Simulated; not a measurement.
# Generalised stacking fault on (112) of a Nb-Li solid solution (54 atoms): cheaper and dearer calculations compared, part 2 of 2

One fixed geometry of generalised stacking fault on (112) of a Nb-Li solid solution (54 atoms) is solved on a ladder of settings. A setting counts as converged where the r.m.s. difference of forces stays under 1 % of the r.m.s. force.

Kohn-Sham DFT, PBE, PAW (set soft_2), plane waves.

The cell: 30 Nb and 24 Li. The cell is under 6 Å thick along one periodic direction. The host structure and its lattice constant were typed by rule, without a check against the phase diagram.

So far. Step 4 (Functional r2SCAN (500 eV)): Forces differ from the reference by 38 meV/Å r.m.s., 7.4 % of their size; the pressure by -0.55 GPa. It took 3.3 min and 17 cycles; the reference's time can't be set against it, since the two runs asked for unlike analyses. Step 5 (Accuracy high): Forces differ from the reference by 0.009 meV/Å r.m.s., 0.0016 % of their size, well within a tolerance of 1 %.

## Step 6: Support functions medium

The cell is solved in localised support functions. The level medium gives here a grid of 36×24×108 points and a radius of 4.04 Å.

This step: Kohn-Sham DFT, PBE, PAW (set soft_2), localised support functions (medium).

input.yaml

```yaml
crystal:
  lattice:
    - [8.82021, 0.0, 0.0]
    - [0.0, 4.80111, 0.0]
    - [0.73499, 0.0, 25.14732]
  atoms:
    [... the 54 atom lines of step 2 ...]
kpoints:
  mp_grid: { grid: [2, 4, 1] }
hamiltonian:
  xc: pbe
scf:
  occupations: { method: fermi_dirac, width: 0.1 }
  eigensolver: { kind: { support_functions: { accuracy: medium } } }
  mixing: { beta: 0.2 }
  max_iter: 150
output:
  forces: true
  stress: true
```

Launch:

```console
$ dft run input.yaml --threads 4 --pin off --max-ram 8192MiB --backend cpu --events-out ev --progress --plain --runs-dir out
```

Numbers of over 12 decimals in the logs are rounded to 6 here.

The log of the run:

```text
Warning: scf.eigensolver.kind.support_functions: disabling space-group detection — the functions' gradient is summed over unrotated k-points, so no spatial operation reduces the k-mesh or symmetrises the density; time reversal is kept, so that k and −k are solved as one point where they differ and the mesh holds both, and exact exchange and, on two spinor components, a DFT+U term hold to it where the run has them: [...]
settings of this run that can trade accuracy for cost: scf.eigensolver.kind.support_functions [...]
[...]
Crystal: 54 atoms, lattice volume = 1064.908 Å³
Basis set: ecut = 420 eV, 20749 PW (Γ), exchange–correlation on 120×72×360 points (8 copies of the dense FFT grid, shifted against one another)
Bands: 278, of which v1, the nominal top of the filled ones, is band 231 counted from 1 (230 counted from 0)
Symmetry: 1 space group operations
k-points: 6 of 8 (time reversal used)
[...]
Eigensolver: Support functions (medium, 36×24×108 points, laid for a spacing of at most 0.246777 Å, radius 4.037191 Å, 2 species' potentials softened for the grid, 2 wholly corrected for its errors in the mean over positions, 2 with the egg-box correction, energy correction by stochastic trace)
[...]
SCF iter   1: F=—  HF=-141479.135730 eV  |F-HF|=—  |Δ(HF+E_count)|=         —  Δρ=7.60e-2  dr2=1.80e2  ethr=1.00e-1
[...]
SCF iter  16: F=—  HF=-141453.809334 eV  |F-HF|=—  |Δ(HF+E_count)|=   5.92e-4  Δρ=1.62e-5  dr2=3.74e-6  ethr=2.74e-9  κ⁻¹=4.2e-6(r=7)
SCF iter  17: F=-141453.809860 eV  HF=-141453.809860 eV  |F-HF|=7.23e-8  |Δ(HF+E_count)|=   5.26e-4  Δρ=7.86e-6  dr2=8.16e-7  ethr=8.10e-10
SCF 1 converged in 17 iterations: F = -141453.821228 eV  dr2 = 8.16e-7
[...]
SCF converged after 17 iterations
Stability not checked: this state was not tested for a lower state beside it, because the mixer in use, unlike msr1, does not test its closes by its own steps (another_mixer; see scf.mixing.algorithm and scf.lower_state_search)
Free energy (F): -141453.821228 eV
[...]
Internal energy: -141451.714247 eV  (E = F + TS)
E sigma→0 (E₀):  -141452.767738 eV
Entropy (-TS):   -2.106981 eV (-39.018 meV/atom)
Fermi energy:    9.217264 eV
[...]
Σ components = -141453.821228   (vs F -141453.821228, Δ=0.00e0)
--- Forces (eV/Å), atoms counted from 1 ---
  atom   1  Nb     0.10699466     0.02421113     0.21804525
  atom   2  Nb     1.63114152    -0.00625161     0.98122432
  atom   3  Li     0.06681074    -0.04089147     0.20846070
  atom   4  Nb    -2.13687802     0.05427104    -0.71551363
[...]
atom  54  Li     0.14504438     0.00137963     0.06680783
  max |Σ_I F_I| component: 1.03e-2 eV/Å
--- Stress (GPa, compression-positive) ---
      -10.981509       0.021835       0.049196
        0.021835      -9.949596       0.036668
        0.049192       0.036668     -10.005319
  P = ⅓ Tr σ = -10.3121 GPa (-103.121 kbar)
--- Band table (eV; the first three rows and the last of 6) ---
[...]
guard bands above this table: 16 of the run's 278 bands (output.publish_guard_bands: true publishes all)
[...]
```

Elapsed: 2.2 min, on 4 threads of Arm Neoverse V2, shared host; peak memory 2 GiB.

The program notes that the band table was not solved further than the SCF left it and it switched symmetry off.

Keys that differ from the reference: support_functions.accuracy = "medium", scf.max_iter = 150 and scf.mixing.beta = 0.2.

Forces differ from the reference by 0.97 meV/Å r.m.s., 0.19 % of their size, well within a tolerance of 1 %; the energy by -0.56 meV/atom. It took 2.2 min and 17 cycles; the reference's time can't be set against it, since the two runs asked for unlike analyses.

## Step 7: Other settings

Changed here: hamiltonian.hubbard.double_counting = "fll", hamiltonian.hubbard.sites = [{"species": "Nb", "l": "d", "u_eff": 4.0}] and scf.lower_state_search = "off".

This step: Kohn-Sham DFT, PBE+U, PAW (set soft_2), plane waves.

input.yaml, the sections that differ from step 6:

```yaml
hamiltonian:
  xc: pbe
  hubbard: { sites: [{ species: Nb, l: d, u_eff: 4.0 }], double_counting: fll }
scf:
  occupations: { method: fermi_dirac, width: 0.1 }
  lower_state_search: "off"
output:
  forces: true
  stress: true
  populations: true
  dos:
    method: { smearing: { sigma: 0.15 } }
    de: 0.1
    projected: { site_lists: { Li: [Li], Nb: [Nb] } }
  eigenvalues: true
# crystal, kpoints: as in step 6
```

The log of the run:

```text
Nb: projections on atomic orbitals take those of the free atom [Ar 3d10] 4s2 4p6 4d4 5s1, of charge +0.00 (hamiltonian.pseudopotentials.projection_atoms); the dataset's partial waves leave at most 4.9e-6 of an orbital's norm unspanned inside its sphere
Li: projections on atomic orbitals take those of the free atom 1s2 2s1, of charge +0.00 (hamiltonian.pseudopotentials.projection_atoms); the dataset's partial waves leave at most 8.9e-11 of an orbital's norm unspanned inside its sphere
Engine: dft, aarch64-unknown-linux-gnu
Pseudopotentials: kind: paw
Pseudopotential: Nb, paw, valence charge 13, recommended cutoff 420 eV (normal), Nb.paw
Pseudopotential: Li, paw, valence charge 3, recommended cutoff 420 eV (normal), Li.paw
[... 5 lines on functional and potentials left out ...]
Crystal: 54 atoms, lattice volume = 1064.908 Å³
Basis set: ecut = 420 eV, 20749 PW (Γ), exchange–correlation on 120×72×360 points (8 copies of the dense FFT grid, shifted against one another)
Bands: 285, of which v1, the nominal top of the filled ones, is band 231 counted from 1 (230 counted from 0)
Symmetry: 1 space group operations
Space group: P1 (ITA 1), of the structure as read, at distance tolerance 1.0e-4 Å
k-points: 6 of 8 (time reversal used)
[... 5 lines on functional and potentials left out ...]
Initial density: superposition of atomic densities (chi_scale 0.1, normalization cell, long waves of neutral atoms (reshape's long-wave potential 2.70 eV rms, cloud 2.92 Å wide))
Initial wavefunctions: pseudopotential atomic-orbital guess
Functional: x = pbe(κ = 0.804, μ = 0.219515), c = pbe(β = 0.066725)
SCF iter   1: F=—  HF=-141346.945021 eV  |F-HF|=—  |Δ(HF+E_count)|=         —  Δρ=8.46e-2  dr2=2.29e2  ethr=3.10e-3  ⟨swp⟩=9.5  Hψ=8824  notcnv=0
preconditioner: auto → Kerker (q_TF=auto, 2.374 Å⁻¹)  [metal: Δε(μ)=0.011 eV  Ē_g=2.962 eV  σ=0.100 eV  W_gap=0.03  n_scr=234 (ndim 8)  ℏωp=15.0 eV  f_vac=0.000  D(μ)=59.45/eV (n_scr^D=596)]
SCF iter   2: F=—  HF=-141312.092766 eV  |F-HF|=—  |Δ(HF+E_count)|=    3.49e1  Δρ=3.86e-2  dr2=5.06e1  ethr=3.10e-3  ⟨swp⟩=3.7  Hψ=4044  notcnv=0
SCF iter   3: F=—  HF=-141308.411850 eV  |F-HF|=—  |Δ(HF+E_count)|=    3.68e0  Δρ=1.53e-2  dr2=1.17e1  ethr=3.10e-3  ⟨swp⟩=4.7  Hψ=4064  notcnv=0
SCF iter   4: F=—  HF=-141309.527386 eV  |F-HF|=—  |Δ(HF+E_count)|=    1.12e0  Δρ=9.83e-3  dr2=2.36e0  ethr=2.53e-3  ⟨swp⟩=2.8  Hψ=2176  notcnv=0
SCF iter   5: F=—  HF=-141310.337553 eV  |F-HF|=—  |Δ(HF+E_count)|=   8.10e-1  Δρ=8.14e-3  dr2=2.03e0  ethr=5.11e-4  ⟨swp⟩=5.8  Hψ=3264  notcnv=0
SCF iter   6: F=—  HF=-141311.375558 eV  |F-HF|=—  |Δ(HF+E_count)|=    1.04e0  Δρ=6.34e-3  dr2=1.14e0  ethr=4.40e-4  ⟨swp⟩=4.0  Hψ=3172  notcnv=0
SCF iter   7: F=—  HF=-141311.889052 eV  |F-HF|=—  |Δ(HF+E_count)|=   5.13e-1  Δρ=5.22e-3  dr2=6.34e-1  ethr=2.47e-4  ⟨swp⟩=5.7  Hψ=3894  notcnv=0
SCF iter   8: F=—  HF=-141312.213580 eV  |F-HF|=—  |Δ(HF+E_count)|=   3.25e-1  Δρ=3.52e-3  dr2=3.32e-1  ethr=1.37e-4  ⟨swp⟩=3.2  Hψ=3817  notcnv=0
SCF iter   9: F=—  HF=-141312.369278 eV  |F-HF|=—  |Δ(HF+E_count)|=   1.56e-1  Δρ=2.82e-3  dr2=3.14e-1  ethr=7.18e-5  ⟨swp⟩=3.2  Hψ=2821  notcnv=0
[...]
SCF iter  96: F=—  HF=-141312.916449 eV  |F-HF|=—  |Δ(HF+E_count)|=   9.22e-4  Δρ=1.87e-4  dr2=1.49e-3  ethr=2.14e-9  ⟨swp⟩=4.2  Hψ=6178  notcnv=0
SCF iter  97: F=—  HF=-141312.918626 eV  |F-HF|=—  |Δ(HF+E_count)|=   2.18e-3  Δρ=3.77e-4  dr2=6.17e-3  ethr=2.14e-9  ⟨swp⟩=5.2  Hψ=5993  notcnv=0  recentre
SCF iter  98: F=—  HF=-141312.915092 eV  |F-HF|=—  |Δ(HF+E_count)|=   3.53e-3  Δρ=1.32e-4  dr2=6.96e-4  ethr=2.14e-9  ⟨swp⟩=9.2  Hψ=10681  notcnv=0
SCF iter  99: F=—  HF=-141312.914144 eV  |F-HF|=—  |Δ(HF+E_count)|=   9.49e-4  Δρ=8.57e-5  dr2=2.32e-4  ethr=2.14e-9  ⟨swp⟩=4.7  Hψ=8009  notcnv=0
SCF iter 100: F=—  HF=-141312.912903 eV  |F-HF|=—  |Δ(HF+E_count)|=   1.24e-3  Δρ=5.55e-5  dr2=6.11e-5  ethr=2.14e-9  ⟨swp⟩=5.2  Hψ=8394  notcnv=0
Occupation matrices written to <dir>
Error: did not converge after 100 iterations: dr2 = 6.11e-5 (threshold 1.00e-7), under the density mixer `msr1`, which `scf.mixing.algorithm: auto` chose by the deck's other keys (type `scf.mixing.algorithm: msr1` to keep it); raise `scf.max_iter`, [...]
```

Wall time 12 min (4 threads); peak memory 5 GiB.

Residual by cycle:

cycle, log10 residual and a bar from the least value:
```
        1        2.4 ##############################
       10       -0.9 #################
       19       -2.8 #########
       28       -4.0 ####
       37       -4.7 #
       46       -4.7 #
       55       -4.9 
       64       -5.0 
       73       -3.9 ####
       82       -4.0 ####
       91       -3.3 #######
      100       -4.2 ###
```

The run stopped without converging, so none of its numbers is a property of the system.

After 100 cycles the residual stands at 6.1e-5, against 1.4e-5 at cycle 51 and a least value of 9.9e-6.

The program's message: “Error: did not converge after 100 iterations: dr2 = 6.11e-5 (threshold 1.00e-7), under the density mixer `msr1`, which `scf.mixing.algorithm: auto` chose by the deck's other keys (type `scf.mixing.alg …”

The SCF had stalled; other mixing or a wider smearing would be the next things to try.

Runs without a result: hamiltonian.hubbard.double_counting = "fll", hamiltonian.hubbard.sites = [{"species": "Nb", "l": "d", "u_eff": 4.0}] and scf.lower_state_search = "off" (not converged).

## Step 8: Cost against change

Each row is set against the plane-wave reference (Kohn-Sham DFT, PBE, PAW (set soft_2), plane waves; r.m.s. force component 0.518 eV/Å). Energies are set beside the reference only for runs with its functional, potentials and electron count. Times are for 4 threads of Arm Neoverse V2, shared host. The reference's time includes the DOS, ELF and grids, which some other runs skip.

```tsv
run	Δ force, r.m.s. (meV/Å)	share of r.m.s. force (%)	Δ energy (meV/atom)	Δ pressure (GPa)	cycles	time	host memory (GiB)
reference	-	-	-	-	9	91 s	4.5
Γ point alone	567	109	-218	-2.42	10	9.6 s	1.2
functional r2SCAN (500 eV)	38.5	7.42	-	-0.551	17	3.3 min	5.7
accuracy high	0.009	0.0016	0	0	11	94 s	4.6
support functions medium	0.971	0.187	-0.558	0.0149	17	2.2 min	2.0
```

## Step 9: What the reference run shows

With the settings judged, the reference run is read for its physics.

Length of the force by element:

```tsv
element	coordination	atoms	mean length of the force (eV/Å)	spread	least	most
Li	all	24	0.209	0.0759	0.0832	0.354
Nb	all	30	0.914	0.759	0.133	2.43
```

States in the cell by windows of 1 eV, zero at the Fermi level; the larger projections on atomic orbitals stand beside the total:

```tsv
from (eV)	to (eV)	total	Nb d	Nb s	Li s
-14	-6	0.0	0.0	0.0	0.0
-6	-5	0.2	0.0	0.2	0.0
-5	-4	4.0	0.1	3.1	0.8
-4	-3	10.1	1.6	6.1	2.2
-3	-2	34.9	22.1	8.0	4.3
-2	-1	59.1	49.1	4.3	4.4
-1	0	67.8	57.8	3.2	3.7
0	1	52.9	41.9	2.9	2.9
```

The stored curve holds about 176 of the 462 electrons; the rest, give or take the few that broadening carries across the Fermi level, lie in deeper levels below its range.

The levels nearest the highest filled one (over half full), pooled over k-points and spins:

```tsv
level less the highest filled one (eV)	occupation
-0.0328	1.19
-0.0289	1.17
-0.0229	1.14
-0.0223	1.14
-0.0103	1.08
0	1.03
0.0074	0.992
0.0077	0.991
0.0106	0.976
0.0173	0.943
0.0275	0.892
0.0287	0.886
```

Electrostatic potential energy in the ca plane at fractional y = 0.000, with atoms of Nb and Li within 0.2 Å of it. With pseudopotentials it is smooth inside the atoms' cores, unlike the true potential.

Ten even steps from '0' (-71 eV) to '9' (12 eV), each cell a mean:
```
99999999999999999986468999878899987668999865
99987689999999999997679998633689999999999865
99975579999888999999899997300279999999999987
99986679998645789999999997200269998778999999
99998899996201489999999998411479974346999999
99999999986100379999999999765789861004899999
99999999997201479998899999988999851003799877
99999999998645789987679999999999973125898632
99999999999988999986568999888899987668998400
99987689999999999997679998643689999999998400
99985579999888999999899997300279999999998632
99986679998645799999999997200269998788999876
99998899996201489999999998411379974347999999
99999999985100379999999999765789851004899999
99999999996201479998899999988999851003899999
99998899998645789986679999999999963125899987
99975578999988999986468999999999987668999865
99841137999999999997679999988999999899999865
99730016999999999999899999866899999999999987
99740026999988999999999999755799998778999999
99864358999767899999999999877899974346899999
99988789999655899999999999999999851004899999
99999999999766899998889999999999851003799999
99999999999988999986679999999999973125899987
```
Columns run along c (16.0 Å, from fractional 0.04 to 0.68 of the cell; values clipped at the 3rd and 97th percentile), rows up along a (8.8 Å). Atoms in or near the plane, at fractional coordinates: Li at (0.11, 0.88), Li at (0.11, 0.55), Nb at (0.11, 0.21), Nb at (0.22, 0.76), Nb at (0.22, 0.43), Li at (0.22, 0.09), Li at (0.33, 0.64), Li at (0.33, 0.31), Li at (0.33, 0.97), Nb at (0.44, 0.85), Nb at (0.44, 0.52), Li at (0.44, 0.18), Nb at (0.55, 0.73), Nb at (0.55, 0.40) and more.

Valence density in the ca plane at fractional y = 0.000, with atoms of Nb and Li within 0.2 Å of it. It is the smooth field of the valence electrons, not physical close to the nuclei.

Ten even steps from '0' (0.0 e/Å³) to '9' (7.8 e/Å³), each cell a mean:
```
00000000000000000004930000000000000110000047
00002200000000000001210000133100000000000048
00006810000000000000000000366410000000000001
00003400000122000000000001466410000100000000
00000000001465200000000000255310002431000000
00000000001566400000000000011100015653000000
00000000001465300000000000000000015663000000
00000000000122100002410000000000003542000134
00000000000000000004930000000000000110000366
00001200000000000001310000133100000000000366
00006810000000000000000000366410000000000134
00003400000122000000000001466410000000000011
00000000001455200000000000255310002331000000
00000000001566300000000000011100025652000000
00000000001465200000000000000000025663000000
00000000000122100002410000000000013542000000
00001210000000000004930000000000001110000037
00025531000000000001300000000000000000000038
00146651000000000000000000044000000000000001
00035641000000000000000000067100000100000000
00012310000032000000000000012000002431000000
00000000000295000000000000000000015653000000
00000000000032000000000000000000025663000000
00000000000000000002410000000000013542000000
```
Columns run along c (16.0 Å, from fractional 0.04 to 0.68 of the cell), rows up along a (8.8 Å). Atoms in or near the plane, at fractional coordinates: Li at (0.11, 0.88), Li at (0.11, 0.55), Nb at (0.11, 0.21), Nb at (0.22, 0.76), Nb at (0.22, 0.43), Li at (0.22, 0.09), Li at (0.33, 0.64), Li at (0.33, 0.31), Li at (0.33, 0.97), Nb at (0.44, 0.85), Nb at (0.44, 0.52), Li at (0.44, 0.18), Nb at (0.55, 0.73), Nb at (0.55, 0.40) and more.

Within 0.4 eV of the Fermi level the largest share is Nb d (87 % of the projected weight).

## Step 10: Distances and neighbours

These statistics describe the geometry on which the runs were made.

Density 4.61 g/cm³, 19.72 Å³ an atom.

Pair distribution functions g(r), in bins of 0.1 Å:

```tsv
r (Å)	total	Nb-Nb	Nb-Li	Li-Li
2.75	0.00	0.00	0.00	0.00
2.85	0.07	0.23	0.00	0.00
2.95	14.00	13.30	14.50	14.00
3.05	0.12	0.21	0.12	0.00
3.15	0.30	0.39	0.36	0.00
3.25	0.00	0.00	0.00	0.00
3.35	5.26	5.96	4.13	6.98
3.45	2.63	2.89	2.61	2.26
3.55	0.00	0.00	0.00	0.00
3.65	0.00	0.00	0.00	0.00
3.75	0.00	0.00	0.00	0.00
3.85	0.00	0.00	0.00	0.00
3.95	0.04	0.00	0.07	0.00
4.05	0.18	0.00	0.36	0.00
4.15	0.00	0.00	0.00	0.00
4.25	0.00	0.00	0.00	0.00
4.35	0.18	0.20	0.12	0.31
4.45	0.00	0.00	0.00	0.00
4.55	0.00	0.00	0.00	0.00
4.65	0.00	0.00	0.00	0.00
4.75	2.78	3.06	2.58	2.84
4.85	4.62	5.99	2.73	7.20
4.95	0.00	0.00	0.00	0.00
5.05	0.55	0.59	0.56	0.47
5.15	0.00	0.00	0.00	0.00
5.25	0.00	0.00	0.00	0.00
5.35	0.00	0.00	0.00	0.00
5.45	0.47	0.38	0.63	0.20
5.55	0.19	0.30	0.15	0.09
5.65	10.60	10.20	11.00	10.30
5.75	0.00	0.00	0.00	0.00
5.85	3.23	3.38	3.10	3.32
5.95	0.31	0.27	0.30	0.41
6.05	0.08	0.16	0.06	0.00
6.15	0.18	0.20	0.06	0.46
6.25	0.27	0.19	0.42	0.00
6.35	0.09	0.09	0.06	0.14
6.45	0.15	0.18	0.11	0.21
6.55	0.01	0.00	0.00	0.07
6.65	0.00	0.00	0.00	0.00
6.75	1.41	1.27	1.56	1.22
6.85	0.41	0.40	0.43	0.38
6.95	0.00	0.00	0.00	0.00
7.05	0.10	0.04	0.17	0.06
```

The surroundings of Nb23, which bears the longest force, nearest first, numbered as they follow in the input and with coordinates relative to it.

```tsv
atom	x	y	z	distance (Å)	Fx	Fy	Fz (eV/Å)
Nb23	0.00	0.00	0.00	0.00	1.65	0.08	1.78
Li20	-0.99	-2.36	-1.40	2.92	0.02	-0.07	0.15
Nb26	0.97	-2.38	1.39	2.93	0.23	0.00	0.21
Nb22	2.94	0.02	-0.02	2.94	-1.32	-0.02	1.56
Nb29	-0.99	0.01	2.77	2.94	0.70	0.03	-0.34
Li17	0.97	0.01	-2.78	2.95	0.22	0.02	0.01
Nb26	0.97	2.42	1.39	2.95	0.23	0.00	0.21
Li24	-2.96	0.01	-0.01	2.96	-0.04	0.01	0.24
Li20	-0.99	2.44	-1.40	2.98	0.02	-0.07	0.15
```

## Step 11: Summary of results

```json
{"free energy per atom": "-2619.5147 eV/atom", "density": "4.606 g/cm³", "pressure": "-10.33 GPa", "r.m.s. force component": "0.5183 eV/Å", "wall time of the 6 DFT runs": "20 min"}
```

Tightening the reference moves its forces by 0.0016 % with the preset high at the same cutoff, within the tolerance. No finished run tests a higher cutoff or a denser k-mesh on its own, so convergence there is open, and in a cell without a clear gap sampling can be the largest error. Of the other numerical variants, support functions medium (0.19 %) stays within 1 % of the reference; Γ point alone (109 %) lies over 1 %. The change to functional r2SCAN (500 eV) moves the forces by 38 meV/Å r.m.s. (7.4 %). At 54 atoms the run with support functions medium takes roughly 1.4 times the time of plane waves (whose run also made extra analyses, so the like-for-like ratio is larger), in 17 SCF cycles against 9. Differences between support functions and plane waves include what basis error the plane-wave run still has.

142 levels are partly filled, by over 2 % (on the run's k-points), as in a metal.

Caveats: The geometry was built by rule, was displaced at random and isn't relaxed at this level: its force components are 0.52 eV/Å r.m.s. The pressure of -10 GPa means that a free cell would contract at this level.

[Logs are printed without paths, hosts, clocks, repeated set-up lines and the standing remarks that a program may print on its own settings, such as how far it seeks lower states.]

[Hosts, paths, dates, database ids (printed as entryN), source tags and the programs' standing remarks are cut or masked in the printed files.]
